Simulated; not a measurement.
# Ge_Ga in GaN (F-43m), charge −1

Wanted: the geometry of Ge_Ga at charge −1 in GaN (F-43m), and the states that it brings. We take a cell of 54 host atoms with 1 Ga taken out and 1 Ge put in.

Program: an electronic-structure code. Level of theory: plane-wave PAW DFT, r2SCAN; relaxation and single points of a defect supercell at fixed charge in a uniform background. Results are calculated unless marked as measured.

**1. Starting point**

The cell holds 54 atoms: 26 Ga, 27 N and 1 Ge. Its edges and angles: a = 9.542 Å, b = 9.542 Å, c = 9.542 Å, α = 60.0°, β = 60.0°, γ = 60.0°. It derives from GaN (space group F-43m). Nearest the centre at fractional (0.333, 0.667, 0.667): Ge35 at 0.00 Å, N30 at 1.95 Å, N18 at 1.95 Å, N34 at 1.95 Å, N36 at 1.95 Å, Ga33 at 3.18 Å, Ga17 at 3.18 Å, Ga29 at 3.18 Å. The cell carries charge −1.

Structure file:

```xyz
54
Lattice="0.0000 6.7473 6.7473 6.7473 0.0000 6.7473 6.7473 6.7473 0.0000" Properties=species:S:1:pos:R:3 pbc="T T T"
Ga    0.0000    0.0000    0.0000
N     1.1245    1.1245    1.1245
Ga    2.2491    2.2491    0.0000
N     3.3736    3.3736    1.1245
Ga    4.4982    4.4982    0.0000
N     5.6227    5.6227    1.1245
Ga    2.2491    0.0000    2.2491
N     3.3736    1.1245    3.3736
Ga    4.4982    2.2491    2.2491
N     5.6227    3.3736    3.3736
Ga    6.7473    4.4982    2.2491
N     7.8718    5.6227    3.3736
Ga    4.4982    0.0000    4.4982
N     5.6227    1.1245    5.6227
Ga    6.7473    2.2491    4.4982
N     7.8718    3.3736    5.6227
Ga    8.9964    4.4982    4.4982
N    10.1209    5.6227    5.6227
Ga    0.0000    2.2491    2.2491
N     1.1245    3.3736    3.3736
Ga    2.2491    4.4982    2.2491
N     3.3736    5.6227    3.3736
Ga    4.4982    6.7473    2.2491
N     5.6227    7.8718    3.3736
Ga    2.2491    2.2491    4.4982
N     3.3736    3.3736    5.6227
Ga    4.4982    4.4982    4.4982
N     5.6227    5.6227    5.6227
Ga    6.7473    6.7473    4.4982
N     7.8718    7.8718    5.6227
Ga    4.4982    2.2491    6.7473
N     5.6227    3.3736    7.8718
Ga    6.7473    4.4982    6.7473
N     7.8718    5.6227    7.8718
Ge    8.9964    6.7473    6.7473
N    10.1209    7.8718    7.8718
Ga    0.0000    4.4982    4.4982
N     1.1245    5.6227    5.6227
Ga    2.2491    6.7473    4.4982
N     3.3736    7.8718    5.6227
Ga    4.4982    8.9964    4.4982
N     5.6227   10.1209    5.6227
Ga    2.2491    4.4982    6.7473
N     3.3736    5.6227    7.8718
Ga    4.4982    6.7473    6.7473
N     5.6227    7.8718    7.8718
Ga    6.7473    8.9964    6.7473
N     7.8718   10.1209    7.8718
Ga    4.4982    4.4982    8.9964
N     5.6227    5.6227   10.1209
Ga    6.7473    6.7473    8.9964
N     7.8718    7.8718   10.1209
Ga    8.9964    8.9964    8.9964
N    10.1209   10.1209   10.1209
```

Known beforehand: the electronic dielectric constant, 6.00, and the static one, 10.56, computed on the host (DFPT, PBEsol, on the r2SCAN cell), and a cell off the functional's own equilibrium shifts the ionic part.

The cell's shortest repeat is 9.5 Å.

**2. Relaxation, r2SCAN**

Random displacements of about 0.05 Å break the site symmetry at the start, so that the relaxation can reach a distorted minimum if there is one. Forces are taken on a 2×2×2 shifted mesh. The cell holds 1 electron more than the neutral one, with a uniform background that keeps it neutral on the whole.

Input file qm1.relax/input.yaml:

```yaml
crystal:
  lattice:
    - [0.0, 6.74729083, 6.74729083]
    - [6.74729083, 0.0, 6.74729083]
    - [6.74729083, 6.74729083, 0.0]
  atoms:
    - { symbol: Ga, position: [0.0, 0.0, 0.0] }
    - { symbol: "N", position: [0.08333333, 0.08333333, 0.08333333] }
    - { symbol: Ga, position: [0.0, 0.0, 0.33333333] }
    - { symbol: "N", position: [0.08333333, 0.08333333, 0.41666667] }
    - { symbol: Ga, position: [0.0, 0.0, 0.66666667] }
    - { symbol: "N", position: [0.08333333, 0.08333333, 0.75] }
    - { symbol: Ga, position: [0.0, 0.33333333, 0.0] }
    - { symbol: "N", position: [0.08333333, 0.41666667, 0.08333333] }
    - { symbol: Ga, position: [0.0, 0.33333333, 0.33333333] }
    - { symbol: "N", position: [0.08333333, 0.41666667, 0.41666667] }
    - { symbol: Ga, position: [0.0, 0.33333333, 0.66666667] }
    - { symbol: "N", position: [0.08333333, 0.41666667, 0.75] }
    - { symbol: Ga, position: [0.0, 0.66666667, 0.0] }
    - { symbol: "N", position: [0.08333333, 0.75, 0.08333333] }
    - { symbol: Ga, position: [0.0, 0.66666667, 0.33333333] }
    - { symbol: "N", position: [0.08333333, 0.75, 0.41666667] }
    - { symbol: Ga, position: [0.0, 0.66666667, 0.66666667] }
    - { symbol: "N", position: [0.08333333, 0.75, 0.75] }
    - { symbol: Ga, position: [0.33333333, 0.0, 0.0] }
    - { symbol: "N", position: [0.41666667, 0.08333333, 0.08333333] }
    - { symbol: Ga, position: [0.33333333, 0.0, 0.33333333] }
    - { symbol: "N", position: [0.41666667, 0.08333333, 0.41666667] }
    - { symbol: Ga, position: [0.33333333, 0.0, 0.66666667] }
    - { symbol: "N", position: [0.41666667, 0.08333333, 0.75] }
    - { symbol: Ga, position: [0.33333333, 0.33333333, 0.0] }
    - { symbol: "N", position: [0.41666667, 0.41666667, 0.08333333] }
    - { symbol: Ga, position: [0.33333333, 0.33333333, 0.33333333] }
    - { symbol: "N", position: [0.41666667, 0.41666667, 0.41666667] }
    - { symbol: Ga, position: [0.33333333, 0.33333333, 0.66666667] }
    - { symbol: "N", position: [0.41666667, 0.41666667, 0.75] }
    - { symbol: Ga, position: [0.33333333, 0.66666667, 0.0] }
    - { symbol: "N", position: [0.41666667, 0.75, 0.08333333] }
    - { symbol: Ga, position: [0.33333333, 0.66666667, 0.33333333] }
    - { symbol: "N", position: [0.41666667, 0.75, 0.41666667] }
    - { symbol: Ge, position: [0.33333333, 0.66666667, 0.66666667] }
    - { symbol: "N", position: [0.41666667, 0.75, 0.75] }
    - { symbol: Ga, position: [0.66666667, 0.0, 0.0] }
    - { symbol: "N", position: [0.75, 0.08333333, 0.08333333] }
    - { symbol: Ga, position: [0.66666667, 0.0, 0.33333333] }
    - { symbol: "N", position: [0.75, 0.08333333, 0.41666667] }
    - { symbol: Ga, position: [0.66666667, 0.0, 0.66666667] }
    - { symbol: "N", position: [0.75, 0.08333333, 0.75] }
    - { symbol: Ga, position: [0.66666667, 0.33333333, 0.0] }
    - { symbol: "N", position: [0.75, 0.41666667, 0.08333333] }
    - { symbol: Ga, position: [0.66666667, 0.33333333, 0.33333333] }
    - { symbol: "N", position: [0.75, 0.41666667, 0.41666667] }
    - { symbol: Ga, position: [0.66666667, 0.33333333, 0.66666667] }
    - { symbol: "N", position: [0.75, 0.41666667, 0.75] }
    - { symbol: Ga, position: [0.66666667, 0.66666667, 0.0] }
    - { symbol: "N", position: [0.75, 0.75, 0.08333333] }
    - { symbol: Ga, position: [0.66666667, 0.66666667, 0.33333333] }
    - { symbol: "N", position: [0.75, 0.75, 0.41666667] }
    - { symbol: Ga, position: [0.66666667, 0.66666667, 0.66666667] }
    - { symbol: "N", position: [0.75, 0.75, 0.75] }
  host:
    repeats: [3, 3, 3]
    atoms:
      - { symbol: Ga, position: [0.0, 0.0, 0.0] }
      - { symbol: "N", position: [0.25, 0.25, 0.25] }
total_charge: -1
basis:
  ecutwfc: 500
  xc_grid: 2
hamiltonian:
  xc: r2scan
  pseudopotentials: { kind: paw, paw: { folder: soft_1 } }
kpoints:
  mp_grid: { grid: [2, 2, 2], shift: [0.5, 0.5, 0.5] }
scf:
  occupations: { method: fixed }
  max_iter: 100
output:
  forces: true
  charged_corrections:
    epsilon: 6.0
    static_epsilon: 10.56
    defect_position: [0.333333, 0.666667, 0.666667]
relax:
  f_tol: 0.02
  max_steps: 80
  random_displacement: { amplitude: 0.05, seed: 7184 }
checkpoint:
  write: "../qm1.relax.run"
  compress: false
  write_wavefunctions: true
  write_every: 100000
```

The run is started by

```console
dft run input.yaml --threads 4 --pin off --max-ram 15073MiB --backend cpu --events-out ev --progress --plain --runs-dir out
```

Numbers of over 12 decimals in the logs are rounded to 6 here.

Log:

```text
[... repeated set-up lines and file paths are left out, and long positions are rounded to six places ...]
Engine: dft, aarch64-unknown-linux-gnu
Pseudopotentials: kind: paw
Pseudopotential: Ga, paw, valence charge 13, recommended cutoff 500 eV (meta_gga), soft_1/Ga.paw
Pseudopotential: N, paw, valence charge 5, recommended cutoff 500 eV (meta_gga), soft_1/N.paw
Pseudopotential: Ge, paw, valence charge 14, recommended cutoff 500 eV (meta_gga), soft_1/Ge.paw
Functional definition: r2SCAN
  parameter k0 = 0.174
  parameter k1 = 0.065
  parameter a1 = 4.9479
  exchange = r2scan_x(k0 = k0, k1 = k1, a1 = a1)
  correlation = r2scan_c
Crystal: 54 atoms, lattice volume = 614.353 Å³
Basis set: ecut = 500 eV, 15593 PW (Γ), exchange–correlation on 144×144×144 points (8 copies of the dense FFT grid, shifted against one another)
Bands: 298, of which v1, the nominal top of the filled ones, is band 244 counted from 1 (243 counted from 0)
Symmetry: 1 space group operations
k-points: 4 of 8 (time reversal used)
Non-local potential: Ga, projectors of the file, l = 0: 2, l = 1: 2, l = 2: 3, l = 3: 1
Non-local potential: N, projectors of the file, l = 0: 2, l = 1: 2, l = 2: 1
Non-local potential: Ge, projectors of the file, l = 0: 2, l = 1: 2, l = 2: 3, l = 3: 1
PAW form: soft (Blöchl's): semilocal exchange-correlation on the pseudo side does not see the compensation charge
PAW frozen core: Ga, regenerated for the run's functional (the file was generated under x = pbe(κ = 0.804, μ = 0.219515), c = pbe(β = 0.066725))
PAW frozen core: N, regenerated for the run's functional (the file was generated under x = pbe(κ = 0.804, μ = 0.219515), c = pbe(β = 0.066725))
PAW frozen core: Ge, regenerated for the run's functional (the file was generated under x = pbe(κ = 0.804, μ = 0.219515), c = pbe(β = 0.066725))
PAW one-centre angular grid: Ga, 590 points (default); XC on 160 Gauss nodes
PAW one-centre angular grid: N, 302 points (default); XC on 160 Gauss nodes
PAW one-centre angular grid: Ge, 590 points (default); XC on 160 Gauss nodes
Initial density: superposition of atomic densities (chi_scale 0.1, normalization cell, long waves kept (reshape's long-wave potential 0.10 eV rms))
Initial wavefunctions: pseudopotential atomic-orbital guess
Functional: x = r2scan, c = r2scan; τ floored in thin density (d = 2e-4 eV/Å³)
SCF iter   1: F=—  HF=-113269.806490 eV  |F-HF|=—  |Δ(HF+E_count)|=         —  Δρ=1.10e-1  dr2=6.66e1  dr2_τ=7.92e0  ethr=3.10e-3  ⟨swp⟩=4.2  Hψ=4094  notcnv=0  defer=196
preconditioner: auto → Resta (q_TF=auto, 2.626 Å⁻¹)  ε∞=4.4  [insulator: Δε(μ)=0.589 eV  Ē_g=17.858 eV  n_scr=168 (ndim 8)  ℏωp=33.1 eV  f_vac=0.000  ε∞_Penn≈4.4]
SCF iter   2: F=—  HF=-113256.542317 eV  |F-HF|=—  |Δ(HF+E_count)|=    1.33e1  Δρ=4.88e-2  dr2=8.44e0  dr2_τ=1.02e0  ethr=3.10e-3  ⟨swp⟩=3.0  Hψ=2295  notcnv=0  defer=206
SCF iter   3: F=—  HF=-113257.708086 eV  |F-HF|=—  |Δ(HF+E_count)|=    1.17e0  Δρ=1.79e-2  dr2=1.40e0  dr2_τ=9.01e-2  ethr=1.73e-3  ⟨swp⟩=2.0  Hψ=1339  notcnv=0  defer=206
SCF iter   4: F=—  HF=-113257.696844 eV  |F-HF|=—  |Δ(HF+E_count)|=   1.12e-2  Δρ=3.19e-3  dr2=5.99e-2  dr2_τ=4.62e-3  ethr=2.87e-4  ⟨swp⟩=2.0  Hψ=1339  notcnv=0  defer=206
SCF iter   5: F=—  HF=-113257.711698 eV  |F-HF|=—  |Δ(HF+E_count)|=   1.49e-2  Δρ=2.27e-3  dr2=1.90e-2  dr2_τ=9.69e-4  ethr=1.23e-5  ⟨swp⟩=3.0  Hψ=1994  notcnv=0  defer=208
SCF iter   6: F=—  HF=-113257.708533 eV  |F-HF|=—  |Δ(HF+E_count)|=   3.16e-3  Δρ=5.15e-4  dr2=1.48e-3  dr2_τ=3.65e-5  ethr=3.89e-6  ⟨swp⟩=2.2  Hψ=1986  notcnv=0  defer=208
SCF iter   7: F=—  HF=-113257.708613 eV  |F-HF|=—  |Δ(HF+E_count)|=   8.00e-5  Δρ=1.32e-4  dr2=1.09e-4  dr2_τ=6.22e-6  ethr=3.03e-7  ⟨swp⟩=2.0  Hψ=2173  notcnv=0  defer=208
SCF iter   8: F=-113257.708603 eV  HF=-113257.708588 eV  |F-HF|=1.51e-5  |Δ(HF+E_count)|=   2.50e-5  Δρ=4.99e-5  dr2=8.44e-6  dr2_τ=4.55e-7  ethr=2.05e-9  ⟨swp⟩=2.0  Hψ=4161  notcnv=0
SCF 1 converged in 8 iterations: F = -113257.708603 eV  dr2 = 8.44e-6
  greatest PAW one-centre occupation: 0.998 electrons in one spin orbital (limit 2), on the Ge atom at site 34 (counted from 0), in its partial waves of l = 2
relax step   1: F+E_penalty+E_count = -113257.70860341 eV  Δ(F+E_penalty+E_count) = +0.000e0 eV  max|allowed force component| = 1.838e0 eV/Å  Δτ_max = 0.0000 Å  (8 SCF iters, dr2 threshold 1.00e-5 eV, accepted)
[... the SCF cycles and remarks between the steps are left out from here to the last step ...]
relax step   2: F+E_penalty+E_count = -113258.65628185 eV  Δ(F+E_penalty+E_count) = -9.477e-1 eV  max|allowed force component| = 9.919e-1 eV/Å  Δτ_max = 0.0413 Å  (6 SCF iters, dr2 threshold 1.00e-4 eV, accepted)
relax step   3: F+E_penalty+E_count = -113259.09286286 eV  Δ(F+E_penalty+E_count) = -4.366e-1 eV  max|allowed force component| = 2.749e-1 eV/Å  Δτ_max = 0.0901 Å  (6 SCF iters, dr2 threshold 6.15e-5 eV, accepted)
relax step   4: F+E_penalty+E_count = -113259.11874142 eV  Δ(F+E_penalty+E_count) = -2.588e-2 eV  max|allowed force component| = 2.496e-2 eV/Å  Δτ_max = 0.0312 Å  (5 SCF iters, dr2 threshold 5.80e-6 eV, accepted)
SCF iter   1: F=—  HF=-113259.118873 eV  |F-HF|=—  |Δ(HF+E_count)|=         —  Δρ=1.74e-4  dr2=8.50e-5  dr2_τ=2.94e-4  ethr=9.65e-8  ⟨swp⟩=4.0  Hψ=2709  notcnv=0  defer=207
SCF iter   2: F=—  HF=-113259.118931 eV  |F-HF|=—  |Δ(HF+E_count)|=   5.76e-5  Δρ=9.03e-5  dr2=1.94e-5  dr2_τ=4.70e-7  ethr=1.74e-8  ⟨swp⟩=2.0  Hψ=2260  notcnv=0  defer=197
SCF iter   3: F=—  HF=-113259.118933 eV  |F-HF|=—  |Δ(HF+E_count)|=   2.12e-6  Δρ=1.97e-5  dr2=2.29e-6  dr2_τ=2.92e-7  ethr=3.98e-9  ⟨swp⟩=2.0  Hψ=1971  notcnv=0  defer=197
SCF iter   4: F=—  HF=-113259.118933 eV  |F-HF|=—  |Δ(HF+E_count)|=   4.58e-9  Δρ=8.58e-6  dr2=3.34e-7  dr2_τ=5.67e-8  ethr=4.70e-10  ⟨swp⟩=2.0  Hψ=1971  notcnv=0  defer=197
SCF iter   5: F=-113259.118933 eV  HF=-113259.118933 eV  |F-HF|=7.61e-9  |Δ(HF+E_count)|=   9.84e-8  Δρ=3.45e-6  dr2=6.24e-8  dr2_τ=1.63e-9  ethr=2.05e-11  ⟨swp⟩=4.0  Hψ=3540  notcnv=0
SCF 5 converged in 5 iterations: F = -113259.118933 eV  dr2 = 6.24e-8
relax step   5: F+E_penalty+E_count = -113259.11893325 eV  Δ(F+E_penalty+E_count) = -1.918e-4 eV  max|allowed force component| = 4.322e-3 eV/Å  Δτ_max = 0.0023 Å  (5 SCF iters, accepted)
NSCF: frozen V_eff on 4 k-points
the band table was solved once a step of the walk had ended and its energy, with any forces and stress, was formed, with the checks that follow a solve (4640 applications of the Hamiltonian). They found nothing against the state; [...]
iter 1 solved again at ethr=1.28e-11 eV; its pass at ethr=3.10e-3 eV (dr2=6.23e-8 eV) is discarded
SCF iter   1: F=—  HF=-113259.118933 eV  |F-HF|=—  |Δ(HF+E_count)|=         —  Δρ=3.45e-6  dr2=6.25e-8  dr2_τ=1.63e-9  ethr=1.28e-11  ⟨swp⟩=1.0  Hψ=3312  notcnv=0
SCF iter   2: F=-113259.118933 eV  HF=-113259.118933 eV  |F-HF|=5.91e-9  |Δ(HF+E_count)|=   1.02e-8  Δρ=1.93e-6  dr2=2.22e-8  dr2_τ=7.14e-10  ethr=1.28e-11  ⟨swp⟩=3.0  Hψ=3160  notcnv=0
SCF 6 converged in 2 iterations: F = -113259.118933 eV  dr2 = 2.22e-8
NSCF: frozen V_eff on 4 k-points
the band table was solved once a step of the walk had ended and its energy, with any forces and stress, was formed, with the checks that follow a solve (3606 applications of the Hamiltonian). They found nothing against the state; [...]
SCF converged after 2 iterations
Free energy (F): -113259.118933 eV
Harris-Foulkes:  -113259.118933 eV  (|F-HF|=5.91e-9)
Internal energy: -113259.118933 eV  (E = F + TS)
E sigma→0 (E₀):  -113259.118933 eV
Fermi energy:    13.224947 eV
--- Per-component energies (eV) ---
  E_band       = -483.375977
  E_kinetic    = 6497.910239
  E_local      = -38796.698371  (includes V_loc(G=0)·N_el)
  E_nonlocal   = -1122.344739
  E_hartree    = 24305.821596
  E_xc         = -3151.857638
  E_vxc        = -3814.435797  (∫ρ·V_xc dr)
  E_paw        = -57827.586538  (= ΣΔE_a)
  E_vpaw       = -12068.144604  (= ΣTr[D̂ρ^β])
  E_aug_tail   = 0.000435  (compensation charges beyond the density's cutoff)
  E_vtau       = 208.692178  (kinetic-family band-sum trace: ∫τ·v_τ [+ j·A + Jᵃ·Aᵃ] dr)
  E_ewald      = -43145.500209
  E_core_change = -18.863709  (= ΣΔE_core)
  E_smearing   = -0.000000  (= −TS)
  E_closure    = 0.000000  (closes the sum)
  E_deformation_potential = -18.115928  (in the stress; not in F)
  Σ components = -113259.118933   (vs F -113259.118933, Δ=0.00e0)
--- Forces (eV/Å), atoms counted from 1 ---
  atom   1  Ga     0.00320172    -0.00067934     0.00001682
  atom   2  N     -0.00019833    -0.00005701    -0.00045973
  [... 14 atoms left out ...]
  atom  17  Ga     0.00219432     0.00211406     0.00189658
  atom  18  N     -0.00019145     0.00079915     0.00103608
  [... 6 atoms left out ...]
  atom  25  Ga    -0.00159638    -0.00077810     0.00121867
  [... 3 atoms left out ...]
  atom  29  Ga     0.00186372     0.00119986     0.00179387
  atom  30  N      0.00167034    -0.00126214     0.00250812
  [... 2 atoms left out ...]
  atom  33  Ga     0.00195618     0.00276399     0.00227484
  atom  34  N      0.00142641     0.00061578    -0.00064064
  atom  35  Ge    -0.00030682     0.00100410     0.00111069
  atom  36  N     -0.00047223    -0.00117261    -0.00068639
  [... 10 atoms left out ...]
  atom  47  Ga     0.00125556    -0.00215379    -0.00224292
  [... 7 atoms left out ...]
  max |Σ_I F_I| component: 1.93e-3 eV/Å
--- Charged-cell corrections in eV (Makov–Payne, q = -1.000 e, ε = 10.560) ---
  F (periodic)     = -113259.118933  (uncorrected; the corrections below are reported, never added to it)
  E_corr1          = +0.231646  (monopole, q²α_M/2εL)
  F Makov-Payne    = -113258.887287  (F + E_corr1; no measured alignment; for a localised charge, not one spread in a band: unchecked)
  no potential alignment in this run, which stands beside a crystal: run the host's input off dft write-host-input, and read the two finished runs by dft place-levels (neither reads a slab, a wire or a sheet, whose cell leaves a vacuum)
--- Band table (eV) ---
  k-point 0: bands = ["-15.2238", "-15.2238", "-15.2237", "-15.1144", [... 290 left out ...] "18.8772", "18.9281", "19.7217", "19.9755"]
  k-point 1: bands = ["-15.2238", "-15.2238", "-15.2237", "-15.1144", [... 290 left out ...] "18.4373", "19.0526", "19.1675", "19.6106"]
  [... further k-points left out ...]
--- Relaxed structure (5 steps of the walk, 5 accepted, 0 SCFs on fresh bases) ---
  F+E_penalty+E_count = -113259.11893325 eV   max|allowed force component| = 4.322e-3 eV/Å
  atoms:
    - { symbol: Ga, position: [-0.000140, -0.000158, 0.000382] }
    - { symbol: N, position: [0.083211, 0.083080, 0.083612] }
    [... 14 atoms left out ...]
    - { symbol: Ga, position: [-0.000270, 0.665366, 0.665898] }
    - { symbol: N, position: [0.089389, 0.747600, 0.748148] }
    [... 6 atoms left out ...]
    - { symbol: Ga, position: [0.332529, 0.332662, 0.002178] }
    [... 3 atoms left out ...]
    - { symbol: Ga, position: [0.332464, 0.332627, 0.665904] }
    - { symbol: N, position: [0.414706, 0.422273, 0.748151] }
    [... 2 atoms left out ...]
    - { symbol: Ga, position: [0.332453, 0.665364, 0.333170] }
    - { symbol: N, position: [0.414707, 0.747596, 0.422833] }
    - { symbol: Ge, position: [0.333444, 0.666343, 0.666895] }
    - { symbol: N, position: [0.414910, 0.747799, 0.748349] }
    [... 10 atoms left out ...]
    - { symbol: Ga, position: [0.668747, 0.332665, 0.665970] }
    [... 7 atoms left out ...]
```

Wall time 4.9 min (4 threads of Arm Neoverse V1, shared host); peak memory 5.3 GiB; 19 min of CPU time.

The steps of the relaxation:

```csv
step,energy less that of the first step (eV),largest force component (eV/Å)
1,0.0000,1.8384
2,-0.9477,0.9919
3,-1.3843,0.2749
4,-1.4101,0.0250
5,-1.4103,0.0043
```

The atoms that moved most (Å, from the sites as typed, ahead of the random displacement, the mean shift of all atoms taken out):

| atom | dx | dy | dz | length |
| --- | --- | --- | --- | --- |
| N34 | 0.027 | 0.027 | -0.027 | 0.047 |
| N18 | -0.027 | 0.027 | 0.027 | 0.047 |
| N30 | 0.027 | -0.027 | 0.027 | 0.047 |
| N36 | -0.025 | -0.025 | -0.025 | 0.043 |
| Ga33 | -0.009 | -0.009 | -0.013 | 0.018 |
| Ga17 | -0.013 | -0.009 | -0.009 | 0.018 |
| Ga29 | -0.009 | -0.013 | -0.009 | 0.018 |
| Ga31 | 0.009 | 0.009 | -0.011 | 0.017 |

The largest force component ends at 0.0043 eV/Å, within the tolerance of 0.02 eV/Å. The energy fell by 1.41 eV, counted from the randomly displaced start.

Neighbours of Ge35 at the end:

| atom | distance (Å) |
| --- | --- |
| N18 | 1.901 |
| N34 | 1.902 |
| N30 | 1.902 |
| N36 | 1.904 |
| Ga25 | 3.192 |
| Ga47 | 3.192 |
| Ga13 | 3.192 |
| Ga5 | 3.192 |
| Ga51 | 3.192 |
| Ga21 | 3.192 |
| Ga31 | 3.192 |
| Ga23 | 3.192 |
| Ga53 | 3.192 |
| Ga17 | 3.194 |
| Ga29 | 3.194 |
| Ga33 | 3.194 |

[end of part 1 of 2]

[Logs are printed without paths, hosts, clocks, repeated set-up lines and the standing remarks that a program may print on its own settings, such as how far it seeks lower states.]

[Hosts, paths, dates, database ids (printed as entryN), source tags and the programs' standing remarks are cut or masked in the printed files.]

[A defect's name tells the site on which it was built; relaxed atoms can leave that site.]

[For some hosts the program warned that the k-mesh of the response run may be too coarse for force constants and the static dielectric constant; such warnings are not shown here.]
